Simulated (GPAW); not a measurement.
## Li/Ta(110): dipole along the normal against field, fitted and tested on a withheld row

System: Li/Ta(110), 4 Ta and 1 Li in the cell. Cell as run: a = 2.867, b = 2.867, c = 28.151 Å, angles 90.0, 90.0, 70.5°, 5 atoms. From the study “Screening of a field by Li/Ta(110)”.

Method: GPAW, PAW setups; slab in vacuum, relaxation; induced dipole against applied field (GPAW 26.7.0). Settings shared by all rows: cutoff 400 eV. The in-plane lattice was kept as typed, which isn't the functional's own and leaves some strain; spin-orbit coupling and temperature are left out.

Results; the value marked ? is withheld:

| field (V/Å) | dipole along the normal (e·Å) |
| --- | --- |
| -0.2 | -0.0726 |
| -0.1 | -0.0118 |
| -0.05 | 0.0186 |
| 0 | 0.0488 |
| 0.05 | ? |
| 0.1 | 0.1094 |

**Question.** Choose a law, fit it, and give the withheld dipole along the normal (field = 0.05 V/Å).

**Law.** In a weak field the induced dipole is proportional to the field, so the points should lie on a straight line whose intercept is the permanent dipole. In symbols, p = c0 + c1 F, with dipole along the normal in e·Å.

**Fit.** Least squares on 5 rows: the means are -0.05 for F and 0.01848 for the value; the sums about the means are Sxx = 0.05 and Sxy = 0.03033. So c1 = Sxy/Sxx = 0.6066 and c0 = 0.01848 − c1 × (-0.05) = 0.04881.

| field (V/Å) | computed | fit | computed − fit |
| --- | --- | --- | --- |
| -0.2 | -0.0726 | -0.07251 | -0.00009 |
| -0.1 | -0.0118 | -0.01185 | 0.00005 |
| -0.05 | 0.0186 | 0.01848 | 0.00012 |
| 0 | 0.0488 | 0.04881 | -0.00001 |
| 0.1 | 0.1094 | 0.10947 | -0.00007 |

The slope, 0.607 e Å²/V, is the response of the cell; times 14.40 eV Å it is a polarisability volume α of 8.73 Å³. Over the cell's area of 7.747 Å², 4πα/A = 14.2 Å, which in a slab model is d (1 − 1/ε).

**Prediction.** At field = 0.05 V/Å the law predicts 0.07914 e·Å. The computed value is 0.0791 e·Å, within one unit of its last digit of the prediction. The row lies between fitted rows, so this is an interpolation. The miss is of the size of the rounding of the printed values.

Wall times in the study that this comes from, which may hold more runs than are used here (GPAW, whole script, PBE, LiTa4, 5 atoms, k-mesh 12×12, cutoff 400 eV): 6 runs, 10 to 18 min each, on 1 thread of Intel Xeon Platinum 8259CL at 2.50GHz (Skylake/Cascade Lake), shared host.

[Hosts, paths, dates, database ids (printed as entryN), source tags and the programs' standing remarks are cut or masked in the printed files.]
